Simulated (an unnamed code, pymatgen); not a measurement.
## Powder pattern of BaIr₂N₂

Space group I4/mmm (no. 139), a = 4.0028 Å, c = 10.6806 Å.

```csv
site,atom,x,y,z
4d,Ir,1/2,0,1/4
2a,Ba,0,0,0
4e,N,1/2,1/2,0.1891
```

A made-up structure: cell and coordinates come from a r2SCAN relaxation of a made-up starting structure.

Give the powder pattern for neutrons of λ = 2.41 Å (absorption by Ir left out), 2θ from 0° to 90° (lines of intensity 1 or more; isotropic B of 0.5 Å² (Ir), 0.63 Å² (Ba) and 0.84 Å² (N)).

| 2θ (°) | d (Å) | I | hkl |
| --- | --- | --- | --- |
| 26.081 | 5.3403 | 100.0 | 002 |
| 53.653 | 2.6701 | 22.1 | 004 |
| 53.869 | 2.6602 | 58.0 | 103 |
| 57.611 | 2.5009 | 18.1 | 112 |
| 74.038 | 2.0014 | 73.7 | 200 |
| 76.692 | 1.9423 | 16.9 | 114 |
| 79.496 | 1.8846 | 10.1 | 105 |
| 80.028 | 1.8741 | 57.9 | 202 |

The strongest lines are 002 at 26.08°, 200 at 74.04° and 103 at 53.87°. Calculated with pymatgen: kinematic powder neutron diffraction, constant wavelength, bound coherent scattering lengths of natural elements, Lorentz factor 1/(sin² θ cos θ), nuclear scattering alone.

Intensity goes as |F|² × multiplicity × Lorentz factor, with F = Σ b exp(−B s²) × Σ exp 2πi(hx + ky + lz) over the elements, s = sin θ/λ (b in fm):

| hkl | s (Å⁻¹) | Ir: b·T × phase sum | Ba: b·T × phase sum | N: b·T × phase sum | abs F | m | L | I |
| --- | --- | --- | --- | --- | --- | --- | --- | --- |
| 002 | 0.094 | 10.55 × (-4.00) | 5.04 × (2.00) | 9.29 × (-2.88) | 58.9 | 2 | 20.2 | 100.0 |
| 200 | 0.250 | 10.27 × (4.00) | 4.87 × (2.00) | 8.88 × (4.00) | 86.4 | 4 | 3.5 | 73.7 |
| 112 | 0.200 | 10.39 × (4.00) | 4.94 × (2.00) | 9.05 × (-2.88) | 25.4 | 8 | 4.9 | 18.1 |

For 002, |F| is 66 % of what all atoms in phase would give; for 112 it is 29 %.

Run times and hardware (BaIr2N2), all on 4 threads of Arm Neoverse V1, shared host:

| program | run | level | atoms | k-mesh | cutoff | wall time |
| --- | --- | --- | --- | --- | --- | --- |
| pymatgen | neutron powder pattern | – | – | – | – | 1.3 s |
| unnamed code | cell relaxation | r2SCAN | 5 | 9×9×9 | 500 eV | 49 s |

[Logs are printed without paths, hosts, clocks, repeated set-up lines and the standing remarks that a program may print on its own settings, such as how far it seeks lower states.]

[A formula made up here can match a known compound.]
